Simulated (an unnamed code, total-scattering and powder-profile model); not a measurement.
**The PDF of Zn₂GaNiSe₄**

Space group I-42m (no. 121), a = 5.5643 Å, c = 11.1686 Å.

| site | atom | x | y | z |
| --- | --- | --- | --- | --- |
| 8i | Se | 0.7591 | 0.2409 | 0.1207 |
| 2b | Ga | 1/2 | 1/2 | 0 |
| 4d | Zn | 1/2 | 0 | 1/4 |
| 2a | Ni | 0 | 0 | 0 |

The structure is made up (other elements in a known structure type) and was relaxed with DFT (PBEsol) in that symmetry; it need not be stable.

Simulated PDF in the usual small-box form: Gaussian pair peaks weighted by bi bj/⟨b⟩² (atomic numbers for X-rays), the baseline −4πρ₀r, resolution damping and a Fourier cut at Qmax. Settings: X-ray weights (bi = Z), Uiso Se 0.0089, Ga 0.0095, Zn 0.0091, Ni 0.0105 Å², Qmax 20 Å⁻¹, Qdamp 0.02 Å⁻¹, Qbroad 0.02 Å⁻¹, δ₂ 2.5 Å², r up to 8.0 Å.

Predict G(r) up to 8 Å.

| maximum (Å) | G (Å⁻²) | heaviest pairs near it |
| --- | --- | --- |
| 2.42 | 4.2 | Se–Zn 2.441 Å, 2 per Se on average; Se–Ga 2.444 Å, 1 per Se on average; Se–Ni 2.327 Å, 1 per Se on average |
| 3.94 | 6.2 | Se–Se 3.943 to 4.011 Å, 8 per Se on average; Ga–Zn 3.942 Å, 8 per Ga on average; Zn–Ni 3.942 Å, 4 per Zn on average |

Weights bi bj/⟨b⟩² an atom pair: Se–Se 1.14, Se–Ga 1.04, Se–Zn 1.00, Se–Ni 0.94, Ga–Ga 0.95, Ga–Zn 0.92, Ga–Ni 0.85, Zn–Zn 0.89, Zn–Ni 0.83, Ni–Ni 0.77.

Maxima of clear prominence from the shortest distance on, r in Å (G in Å⁻²): 2.42 (4.2), 3.94 (6.2), 4.62 (4.7), 5.58 (0.0), 6.07 (2.0), 6.83 (6.1), 7.22 (2.1).

```text
 0.90  -0.55   1.05  -0.58   1.20  -0.73   1.35  -0.75
 1.50  -0.91   1.65  -0.92   1.80  -1.09   1.95  -1.09
 2.10  -1.12   2.25   0.79   2.40   4.15   2.55   1.59
 2.70  -1.48   2.85  -1.56   3.00  -1.81   3.15  -1.77
 3.30  -1.96   3.45  -1.95   3.60  -1.56   3.75   1.31
 3.90   5.87   4.05   4.14   4.20  -0.83   4.35  -1.30
 4.50   2.63   4.65   4.53   4.80   0.33   4.95  -2.45
 5.10  -2.91   5.25  -2.90   5.40  -1.69   5.55  -0.01
 5.70  -1.04   5.85  -1.45   6.00   1.44   6.15   1.14
 6.30  -2.11   6.45  -3.33   6.60  -0.92   6.75   4.82
 6.90   4.93   7.05   1.15   7.20   2.06   7.35   0.21
 7.50  -3.01   7.65  -3.19   7.80  -0.70   7.95   0.18
```
(pairs of r in Å and G in Å⁻²)

Cost of the run (unnamed code, cell relaxation, PBEsol, spin-polarised, Zn2GaNiSe4, 8 atoms, k-mesh 7×7×7, cutoff 420 eV): 4.5 min of wall time on 4 threads of Arm Neoverse V1, shared host.

[Logs are printed without paths, hosts, clocks, repeated set-up lines and the standing remarks that a program may print on its own settings, such as how far it seeks lower states.]

[A formula made up here can match a known compound.]
